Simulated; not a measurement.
# How the conductance of TiC/SiC/TiN changes with thickness

How fast does the current through TiC/SiC/TiN fall with each added layer? The lower electrode is TiC rock salt(111), the upper one TiN rock salt(111); the barrier is SiC wurtzite(0001) (whole bilayers). In the first transport cell, after relaxation, the nearest pair of electrode and barrier is Ti–C at 2.12 Å, along the normal, at the lower face and Ti–C at 2.70 Å, along the normal, at the upper one. All share a net of side 3.09 Å, which strains the lower electrode by +0.9 %, the upper one by +2.8 % and the barrier by +0.0 %, against typed lattice constants near PBE's. The first steps treat the bulk electrodes alone.

Calculated with an electronic-structure code; PBE DFT, plane waves, PAW files, in the first sound run; inputs show where later runs differ.

### 1. The starting structure

The structure is trigonal, space group R-3m (No. 166). Conventional cell: a = 3.090 Å, b = 3.090 Å, c = 7.451 Å, α = 90.00°, β = 90.00°, γ = 120.00°. Nearest to Ti lie 6 C at 2.17 Å. C has 6 Ti at 2.17 Å nearest. Farther neighbours are not listed.

### 2. The strained electrode

The electrode is held to the junction's net and relaxed along the normal; its spacing is used for the ideal lead layers.

File input.yaml:

```yaml
crystal:
  lattice:
    - [3.09, 0.0, 0.0]
    - [-1.545, 2.6760184977, 0.0]
    - [0.0, 0.0, 7.4513796809]
  atoms:
    - { symbol: Ti, position: [0.0, 0.0, 0.0] }
    - { symbol: C, position: [0.3333333333, 0.6666666667, 0.1666666667] }
    - { symbol: Ti, position: [0.6666666667, 0.3333333333, 0.3333333333] }
    - { symbol: C, position: [0.0, 0.0, 0.5] }
    - { symbol: Ti, position: [0.3333333333, 0.6666666667, 0.6666666667] }
    - { symbol: C, position: [0.6666666667, 0.3333333333, 0.8333333333] }
kpoints:
  mp_grid: { grid: [12, 12, 4] }
scf:
  occupations: { method: fermi_dirac, width: 0.1 }
  max_iter: 150
hamiltonian:
  xc: pbe
relax:
  f_tol: 0.01
  max_steps: 40
  cell: { fix: [a, b, angles] }
```

On the command line:

```console
> dft run input.yaml --threads 4 --pin off --max-ram 10240MiB --backend cpu --events-out ev --progress --plain --runs-dir out
```

Numbers of over 12 decimals in the logs are rounded to 6 here.

The log of the run:

```text
Engine: dft, aarch64-unknown-linux-gnu
Pseudopotentials: kind: paw
Pseudopotential: Ti, paw, valence charge 12, recommended cutoff 420 eV (normal), Ti.paw
Pseudopotential: C, paw, valence charge 4, recommended cutoff 420 eV (normal), C.paw
Functional definition: PBE
  parameter kappa = 0.804
  parameter beta = 0.066725
  exchange = pbe_x(kappa = kappa, mu = beta*pi^2/3)
  correlation = pbe_c(beta = beta)
Crystal: 6 atoms, lattice volume = 61.615 Å³
Basis set: ecut = 420 eV, 1213 PW (Γ), exchange–correlation on 48×48×100 points (8 copies of the dense FFT grid, shifted against one another)
Bands: 30, of which v1, the nominal top of the filled ones, is band 24 counted from 1 (23 counted from 0)
Symmetry: 36 space group operations
Space group: R-3m (ITA 166), of the structure as read, at distance tolerance 3.9e-5 Å
k-points: 69 of 576
Non-local potential: Ti, projectors of the file, l = 0: 3, l = 1: 2, l = 2: 3, l = 3: 1
Non-local potential: C, projectors of the file, l = 0: 2, l = 1: 2, l = 2: 1
PAW form: soft (Blöchl's): semilocal exchange-correlation on the pseudo side does not see the compensation charge
PAW one-centre angular grid: Ti, 590 points (default); XC on 64 Gauss nodes
PAW one-centre angular grid: C, 110 points (default); XC on 64 Gauss nodes
Initial density: superposition of atomic densities (neutral atoms: chi_scale 0, normalization atom), corrected by the library's trained network
Initial wavefunctions: pseudopotential atomic-orbital guess
Functional: x = pbe(κ = 0.804, μ = 0.219515), c = pbe(β = 0.066725)
SCF iter   1: F=—  HF=-8256.817295 eV  |F-HF|=—  |Δ(HF+E_count)|=         —  Δρ=3.69e-3  dr2=5.68e-3  ethr=1.77e-3  ⟨swp⟩=4.0  Hψ=7761  notcnv=0
preconditioner: auto → Kerker (q_TF=auto, 2.617 Å⁻¹)  [metal: Δε(μ)=0.060 eV  Ē_g=6.706 eV  σ=0.100 eV  W_gap=0.15  n_scr=24 (ndim 8)  ℏωp=23.2 eV  f_vac=0.000  D(μ)=0.90/eV (n_scr^D=2)]
SCF iter   2: F=—  HF=-8256.816217 eV  |F-HF|=—  |Δ(HF+E_count)|=   1.08e-3  Δρ=1.77e-3  dr2=8.66e-4  ethr=1.18e-5  ⟨swp⟩=2.3  Hψ=3219  notcnv=0
SCF iter   3: F=—  HF=-8256.816258 eV  |F-HF|=—  |Δ(HF+E_count)|=   4.01e-5  Δρ=9.84e-4  dr2=2.85e-4  ethr=1.80e-6  ⟨swp⟩=2.1  Hψ=2479  notcnv=0
SCF iter   4: F=—  HF=-8256.816267 eV  |F-HF|=—  |Δ(HF+E_count)|=   9.85e-6  Δρ=1.25e-4  dr2=7.61e-6  ethr=5.94e-7  ⟨swp⟩=2.4  Hψ=2666  notcnv=0
SCF iter   5: F=—  HF=-8256.816250 eV  |F-HF|=—  |Δ(HF+E_count)|=   1.74e-5  Δρ=2.38e-5  dr2=1.92e-7  ethr=1.58e-8  ⟨swp⟩=2.0  Hψ=2895  notcnv=0
SCF iter   6: F=-8256.816250 eV  HF=-8256.816250 eV  |F-HF|=1.80e-9  |Δ(HF+E_count)|=   1.62e-9  Δρ=7.48e-6  dr2=2.25e-8  ethr=2.08e-10  ⟨swp⟩=4.0  Hψ=6140  notcnv=0
SCF 1 converged in 6 iterations: F = -8256.816250 eV  dr2 = 2.25e-8
  greatest PAW one-centre occupation: 0.999 electrons in one spin orbital (limit 2), on the Ti atom at site 4 (counted from 0), in its partial waves of l = 0
relax step   1: F+E_penalty+E_count = -8256.81625008 eV  Δ(F+E_penalty+E_count) = +0.000e0 eV  max|allowed force component| = 9.758e-26 eV/Å  Δτ_max = 0.0000 Å  P = -2.379 GPa  Ω = 61.615 Å³  fix = [a, b, alpha, beta, gamma]  reactions: a -4.090, b -4.090 GPa  (6 SCF iters, dr2 threshold 1.00e-7 eV, accepted)
Crystal: 6 atoms, lattice volume = 61.795 Å³
Initial density: handed on by an earlier stage of this run
Initial wavefunctions: those handed on with the density
iter 1 solved again at ethr=8.05e-7 eV; its pass at ethr=3.10e-3 eV (dr2=3.87e-4 eV) is discarded
SCF iter   1: F=—  HF=-8256.816437 eV  |F-HF|=—  |Δ(HF+E_count)|=         —  Δρ=6.90e-4  dr2=3.55e-4  ethr=8.05e-7  ⟨swp⟩=2.0  Hψ=10478  notcnv=0
preconditioner: auto → Kerker (q_TF=auto, 2.616 Å⁻¹)  [metal: Δε(μ)=0.027 eV  Ē_g=6.708 eV  σ=0.100 eV  W_gap=0.07  n_scr=24 (ndim 8)  ℏωp=23.1 eV  f_vac=0.000  D(μ)=0.89/eV (n_scr^D=2)]
SCF iter   2: F=—  HF=-8256.816371 eV  |F-HF|=—  |Δ(HF+E_count)|=   6.63e-5  Δρ=2.44e-4  dr2=2.46e-5  ethr=7.40e-7  ⟨swp⟩=2.0  Hψ=2904  notcnv=0
SCF iter   3: F=—  HF=-8256.816368 eV  |F-HF|=—  |Δ(HF+E_count)|=   3.10e-6  Δρ=1.19e-4  dr2=5.83e-6  ethr=5.13e-8  ⟨swp⟩=2.8  Hψ=3774  notcnv=0
SCF iter   4: F=-8256.816367 eV  HF=-8256.816367 eV  |F-HF|=1.15e-7  |Δ(HF+E_count)|=   6.68e-7  Δρ=2.66e-5  dr2=3.31e-7  ethr=1.25e-9  ⟨swp⟩=3.0  Hψ=7235  notcnv=0
SCF 2 converged in 4 iterations: F = -8256.816367 eV  dr2 = 3.31e-7
relax step   2: F+E_penalty+E_count = -8256.81636691 eV  Δ(F+E_penalty+E_count) = -1.168e-4 eV  max|allowed force component| = 9.594e-26 eV/Å  Δτ_max = 0.0000 Å  P = -3.085 GPa  Ω = 61.795 Å³  energy of the carried Pulay correction = -2.979e-4 eV  fix = [a, b, alpha, beta, gamma]  reactions: a -4.476, b -4.476 GPa  (4 SCF iters, dr2 threshold 6.00e-7 eV, accepted)
Crystal: 6 atoms, lattice volume = 61.754 Å³
iter 1 solved again at ethr=4.00e-8 eV; its pass at ethr=3.10e-3 eV (dr2=1.92e-5 eV) is discarded
SCF iter   1: F=—  HF=-8256.816481 eV  |F-HF|=—  |Δ(HF+E_count)|=         —  Δρ=1.53e-4  dr2=1.77e-5  ethr=4.00e-8  ⟨swp⟩=2.0  Hψ=10286  notcnv=0
preconditioner: auto → Kerker (q_TF=auto, 2.616 Å⁻¹)  [metal: Δε(μ)=0.026 eV  Ē_g=6.716 eV  σ=0.100 eV  W_gap=0.07  n_scr=24 (ndim 8)  ℏωp=23.1 eV  f_vac=0.000  D(μ)=0.89/eV (n_scr^D=2)]
SCF iter   2: F=—  HF=-8256.816473 eV  |F-HF|=—  |Δ(HF+E_count)|=   7.69e-6  Δρ=4.59e-5  dr2=8.81e-7  ethr=3.70e-8  ⟨swp⟩=2.0  Hψ=2904  notcnv=0
SCF iter   3: F=-8256.816473 eV  HF=-8256.816473 eV  |F-HF|=2.46e-8  |Δ(HF+E_count)|=   1.16e-7  Δρ=1.95e-5  dr2=1.21e-7  ethr=4.79e-10  ⟨swp⟩=4.0  Hψ=6217  notcnv=0
SCF 3 converged in 3 iterations: F = -8256.816473 eV  dr2 = 1.21e-7
relax step   3: F+E_penalty+E_count = -8256.81647273 eV  Δ(F+E_penalty+E_count) = -1.058e-4 eV  max|allowed force component| = 9.252e-26 eV/Å  Δτ_max = 0.0000 Å  P = -2.927 GPa  Ω = 61.754 Å³  energy of the carried Pulay correction = -2.309e-4 eV  fix = [a, b, alpha, beta, gamma]  reactions: a -4.390, b -4.390 GPa  (3 SCF iters, dr2 threshold 2.30e-7 eV, accepted)
Initial wavefunctions: pseudopotential atomic-orbital guess (no wavefunctions were taken with the density)
iter 1 solved again at ethr=3.66e-8 eV; its pass at ethr=3.10e-3 eV (dr2=1.75e-5 eV) is discarded
SCF iter   1: F=—  HF=-8256.816715 eV  |F-HF|=—  |Δ(HF+E_count)|=         —  Δρ=2.38e-5  dr2=1.55e-7  ethr=3.66e-8  ⟨swp⟩=3.1  Hψ=12275  notcnv=0
preconditioner: auto → Kerker (q_TF=auto, 2.616 Å⁻¹)  [metal: Δε(μ)=0.025 eV  Ē_g=6.715 eV  σ=0.100 eV  W_gap=0.06  n_scr=24 (ndim 8)  ℏωp=23.1 eV  f_vac=0.000  D(μ)=0.89/eV (n_scr^D=2)]
SCF iter   2: F=—  HF=-8256.816713 eV  |F-HF|=—  |Δ(HF+E_count)|=   1.21e-6  Δρ=1.30e-5  dr2=4.17e-8  ethr=3.23e-10  ⟨swp⟩=2.0  Hψ=2617  notcnv=0
SCF iter   3: F=—  HF=-8256.816713 eV  |F-HF|=—  |Δ(HF+E_count)|=   1.38e-8  Δρ=4.17e-6  dr2=1.18e-8  ethr=8.69e-11  ⟨swp⟩=2.4  Hψ=3624  notcnv=0
SCF iter   4: F=—  HF=-8256.816713 eV  |F-HF|=—  |Δ(HF+E_count)|=   2.13e-9  Δρ=8.85e-7  dr2=3.01e-10  ethr=2.47e-11  ⟨swp⟩=2.0  Hψ=2840  notcnv=0
SCF iter   5: F=-8256.816713 eV  HF=-8256.816713 eV  |F-HF|=7.28e-12  |Δ(HF+E_count)|=  3.64e-11  Δρ=2.22e-7  dr2=2.83e-11  ethr=1.00e-12  ⟨swp⟩=4.0  Hψ=6442  notcnv=0
SCF 4 converged in 5 iterations: F = -8256.816713 eV  dr2 = 2.83e-11
relax step   4: F+E_penalty+E_count = -8256.81671349 eV  Δ(F+E_penalty+E_count) = -2.408e-4 eV  max|allowed force component| = 8.116e-26 eV/Å  Δτ_max = 0.0000 Å  P = -2.922 GPa  Ω = 61.754 Å³  fix = [a, b, alpha, beta, gamma]  reactions: a -4.387, b -4.387 GPa  stress off target by 7.17e-3 GPa on what of the cell is left free  SCF on the basis re-selected at this cell (its energy is not comparable with the rows above)  (5 SCF iters)
basis re-selected at this cell: Δ(F+E_penalty+E_count) = -2.408e-4 eV, ΔP = +0.005 GPa vs the last step (what re-selecting the basis moved, of the pressure what is left beyond the Pulay correction that the steps carried, after the strain that the cell walked since its last selection, with what the two solves' SCF thresholds leave and, on support functions, any second-order correction that the steps lacked; it is no m [...]
SCF converged after 5 iterations
Free energy (F): -8256.816713 eV
Harris-Foulkes:  -8256.816713 eV  (|F-HF|=7.28e-12)
Internal energy: -8256.786450 eV  (E = F + TS)
E sigma→0 (E₀):  -8256.801582 eV
Entropy (-TS):   -0.030264 eV (-5.044 meV/atom)
Fermi energy:    14.489115 eV
--- Per-component energies (eV) ---
  E_band       = -343.672846
  E_kinetic    = 1084.572804
  E_local      = -2349.810277  (includes V_loc(G=0)·N_el)
  E_nonlocal   = 95.719411
  E_hartree    = 951.228954
  E_xc         = -441.545054
  E_vxc        = -551.340624  (∫ρ·V_xc dr)
  E_paw        = -3435.438601  (= ΣΔE_a)
  E_vpaw       = -525.272648  (= ΣTr[D̂ρ^β])
  E_aug_tail   = 0.000454  (compensation charges beyond the density's cutoff)
  E_ewald      = -4161.514140
  E_smearing   = -0.030264  (= −TS)
  E_closure    = 0.000000  (closes the sum)
  Σ components = -8256.816713   (vs F -8256.816713, Δ=0.00e0)
--- Forces (eV/Å), atoms counted from 1 ---
  atom   1  Ti     0.00000000     0.00000000     0.00000000
  atom   2  C      0.00000000     0.00000000     0.00000000
  atom   3  Ti    -0.00000000    -0.00000000    -0.00000000
  atom   4  C     -0.00000000     0.00000000     0.00000000
  atom   5  Ti     0.00000000     0.00000000     0.00000000
  atom   6  C      0.00000000     0.00000000     0.00000000
  max |Σ_I F_I| component: 1.73e-26 eV/Å
--- Stress (GPa, compression-positive) ---
       -4.387309       0.000000       0.000000
       -0.000000      -4.387309       0.000000
        0.000000       0.000000       0.007168
  P = ⅓ Tr σ = -2.9225 GPa (-29.225 kbar)
--- Relaxed structure (3 steps of the walk, 3 accepted, 1 SCFs on fresh bases) ---
  F+E_penalty+E_count = -8256.81671349 eV   max|allowed force component| = 8.116e-26 eV/Å   (the final SCF, on the basis selected at the relaxed cell)
  cell:  # Å, volume = 61.7544 Å³
    - [3.090000, 0, 0]
    - [-1.545000, 2.676018, 0]
    - [0, 0, 7.468276]
  atoms:
    - { symbol: Ti, position: [0, 0, 0] }
    - { symbol: C, position: [0.333333, 0.666667, 0.166667] }
    - { symbol: Ti, position: [0.666667, 0.333333, 0.333333] }
    - { symbol: C, position: [0, 0, 0.5] }
    - { symbol: Ti, position: [0.333333, 0.666667, 0.666667] }
    - { symbol: C, position: [0.666667, 0.333333, 0.833333] }
```

Wall time 6.3 s (4 threads of Arm Neoverse V1, shared host); peak memory 0.43 GiB; 23 s of CPU time.

The steps of the relaxation:

```tsv
step	energy less that of the first step (eV)	largest force component (eV/Å)	pressure (GPa)	volume (Å³)
1	0.0000	0.0000	-2.38	61.61
2	-0.0001	0.0000	-3.08	61.79
3	-0.0002	0.0000	-2.93	61.75
4*	-0.0005	0.0000	-2.92	61.75
```

Relaxation steps marked * repeat the geometry before them on a plane-wave basis chosen anew for their cell, so energy and pressure can jump there.

Forces are held to the 36 operations that the run works with; a distortion that breaks them can't arise in this run.

```tsv
conventional cell, symmetrised	before	after	change
a (Å)	3.090	3.090	+0.0 %
b (Å)	3.090	3.090	+0.0 %
c (Å)	7.451	7.468	+0.2 %
volume (Å³/atom)	10.27	10.29	+0.2 %
```

Final coordinates:

```cif
data_structure
_symmetry_space_group_name_H-M 'P 1'
_symmetry_Int_Tables_number 1
_cell_length_a 3.0900
_cell_length_b 3.0900
_cell_length_c 7.4683
_cell_angle_alpha 90.000
_cell_angle_beta 90.000
_cell_angle_gamma 120.000
_cell_volume 61.75
loop_
_atom_site_label
_atom_site_type_symbol
_atom_site_fract_x
_atom_site_fract_y
_atom_site_fract_z
_atom_site_occupancy
Ti1 Ti 0.00000 0.00000 0.00000 1
C2 C 0.33333 0.66667 0.16667 1
Ti3 Ti 0.66667 0.33333 0.33333 1
C4 C 0.00000 0.00000 0.50000 1
Ti5 Ti 0.33333 0.66667 0.66667 1
C6 C 0.66667 0.33333 0.83333 1
```

This step gave:

| Property | Result |
| --- | --- |
| free energy | -8256.8167 eV |
| Fermi energy | 14.49 eV |
| pressure | -2.922 GPa |

(Continued in part 2 of 5.)

[Logs are printed without paths, hosts, clocks, repeated set-up lines and the standing remarks that a program may print on its own settings, such as how far it seeks lower states.]

[Hosts, paths, dates, database ids (printed as entryN), source tags and the programs' standing remarks are cut or masked in the printed files.]
